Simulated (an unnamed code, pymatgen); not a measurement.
## From a powder pattern to the unit cell

Radiation: neutrons of λ = 1.622 Å. One phase. Its formula is Li2Re. Its calculated density is 6.98 g/cm³.

The pattern is calculated, not measured: kinematic powder neutron diffraction, constant wavelength, bound coherent scattering lengths of natural elements, Lorentz factor 1/(sin² θ cos θ), nuclear scattering alone (pymatgen; no thermal factor). Listed are lines of intensity 0.1 or more between 5° and 90°.

| 2θ (°) | d (Å) | I |
| --- | --- | --- |
| 22.541 | 4.1495 | 100.0 |
| 39.574 | 2.3957 | 8.2 |
| 39.601 | 2.3941 | 2.7 |
| 46.020 | 2.0748 | 26.6 |
| 46.044 | 2.0737 | 53.2 |
| 57.228 | 1.6935 | 8.8 |
| 62.276 | 1.5684 | 32.7 |
| 62.296 | 1.5679 | 32.7 |
| 71.795 | 1.3832 | 3.2 |
| 76.366 | 1.3119 | 49.9 |
| 85.226 | 1.1979 | 2.6 |
| 85.244 | 1.1977 | 5.3 |
| 85.297 | 1.1970 | 0.9 |
| 89.609 | 1.1509 | 21.3 |
| 89.680 | 1.1501 | 21.2 |

**Task.** Index the lines, give the cell and say what the absences tell of the space group.

A cell with hexagonal axes accounts for every line: 1/d² = 4(h² + hk + k²)/(3a²) + l²/c². Least squares over the listed lines gives 4/(3a²) = 0.058078 and 1/c² = 0.174468 Å⁻².

```
2θ (°)  1/d² obs  hkl  1/d² calc
22.541   0.05808  100    0.05808
39.574   0.17424  110    0.17423
39.601   0.17446  001    0.17447
46.020   0.23231  200    0.23231
46.044   0.23254  101    0.23255
57.228   0.34871  111    0.34870
62.276   0.40655  210    0.40654
62.296   0.40678  201    0.40678
71.795   0.52270  300    0.52270
76.366   0.58101  211    0.58101
85.226   0.69693  220    0.69693
85.244   0.69717  301    0.69717
85.297   0.69787  002    0.69787
89.609   0.75501  310    0.75501
89.680   0.75596  102    0.75595
```

Cell: a = 4.7914 Å, c = 2.3941 Å; volume 47.6 Å³.

In the true structure no condition holds for general hkl: the lattice is primitive. The space group sets no further condition on zones or rows. Absences alone leave P3, P-3, P312, P321, P3m1, P31m, P-31m, P-3m1, P6, P-6, P6/m, P622, P6mm, P-6m2, P-62m and P6/mmm; intensities must choose among them.

Z = ρV/(1.6605 M) = 6.98 × 47.6/(1.6605 × 200.09) = 1.00, so Z = 1.

Structure used (Li₂Re, P6/mmm (no. 191)):

| site | atom | x | y | z |
| --- | --- | --- | --- | --- |
| 1b | Re | 0 | 0 | 1/2 |
| 2d | Li | 2/3 | 1/3 | 1/2 |

A made-up structure: cell and coordinates come from a PBE relaxation of a made-up starting structure.

What the underlying runs cost (Li2Re), all on 4 threads of Arm Neoverse V1, shared host:

| program | run | level | atoms | k-mesh | cutoff | wall time |
| --- | --- | --- | --- | --- | --- | --- |
| pymatgen | neutron powder pattern | – | – | – | – | 1.4 s |
| unnamed code | cell relaxation | PBE | 6 | 8×8×4 | 420 eV | 33 s |

[Logs are printed without paths, hosts, clocks, repeated set-up lines and the standing remarks that a program may print on its own settings, such as how far it seeks lower states.]

[A formula made up here can match a known compound.]
